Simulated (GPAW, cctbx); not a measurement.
# What do these deviations say about the bonding?

ReSnPb, P4/nmm (no. 129, origin choice 1), a = 3.6920 Å, b = 3.6920 Å, c = 12.0135 Å, α = 90.00°, β = 90.00°, γ = 90.00°.

```csv
atom,mult.,x,y,z
Pb1,2,1/2,0,0.7008
Re1,2,1/2,0,0.4619
Sn1,2,1/2,1/2,0
```

The cell comes from substitution in a known structure type and wasn't matched to any measured phase.

Absolute values of the static structure factors of the conventional cell from DFT (PBE, GPAW) against free spherical atoms, in electrons:

| hkl | d (Å) | free atoms | crystal |
| --- | --- | --- | --- |
| 001 | 12.014 | 94.91 | 94.98 |
| 002 | 6.007 | 94.03 | 94.45 |
| 003 | 4.005 | 106.87 | 106.84 |
| 101 | 3.529 | 109.36 | 109.39 |
| 102 | 3.145 | 23.22 | 23.22 |
| 004 | 3.003 | 207.75 | 208.17 |
| 103 | 2.714 | 169.87 | 169.69 |
| 110 | 2.611 | 186.64 | 186.75 |
| 111 | 2.551 | 247.11 | 246.82 |
| 005 | 2.403 | 103.68 | 103.54 |

**Question.** Which way does charge move, and which reflections show it best?

Project each element's phase sum on the total phase. At low angle |F| should rise if density moves to atoms that scatter in phase and fall if it moves to atoms that scatter against it.

| hkl | Pb in phase | Re in phase | Sn in phase | change (e) | (%) |
| --- | --- | --- | --- | --- | --- |
| 001 | +0.6 | +1.9 | -2.0 | +0.07 | +0.1 |
| 002 | -1.6 | +1.8 | +2.0 | +0.42 | +0.4 |
| 003 | +1.6 | -1.5 | +2.0 | -0.03 | 0.0 |
| 101 | +1.9 | -0.5 | 0.0 | +0.03 | 0.0 |
| 102 | +1.2 | -0.9 | 0.0 | 0.00 | 0.0 |
| 004 | +0.7 | +1.1 | +2.0 | +0.42 | +0.2 |
| 103 | +1.2 | +1.3 | 0.0 | -0.18 | -0.1 |
| 110 | +2.0 | +2.0 | -2.0 | +0.11 | +0.1 |

Low-angle reflections that set elements apart and change by more than 0.05 e: 001, 002, 103 and 110. The real-space density gives Voronoi charges Pb +0.10, Re -0.09, Sn -0.01 e. The signs that these charges predict hold for 001 and 002 and fail for 103 and 110, so the simple rule can't give the direction here. The reflections see the density near the nuclei and the atoms' change of size and shape; Voronoi cells count what crosses the midplanes.

What the underlying runs cost (ReSnPb), on shared hosts:

| program | run | level | atoms | k-mesh | cutoff | hardware | wall time |
| --- | --- | --- | --- | --- | --- | --- | --- |
| GPAW | relaxation | PBE | 6 | 5×5×3 | 570 eV | 4 MPI ranks of Arm Neoverse V2 | 9.2 min |
| GPAW | SCF and density | PBE | 6 | 6×6×2 | 450 eV | 4 MPI ranks of Arm Neoverse V2 | 25 s |
| cctbx | structure factors | – | – | – | – | 1 thread of Arm Neoverse V2 | 0.24 s |

Each time is that of one step. Some steps read the files of earlier runs, which need not all be listed here.

[Outputs are excerpts: Python notices, other lines and further rows are left out; steps that failed or that the build refused (PBEsol, TPSS) are not shown.]

[Logs are printed without paths, hosts, clocks, repeated set-up lines and the standing remarks that a program may print on its own settings, such as how far it seeks lower states.]
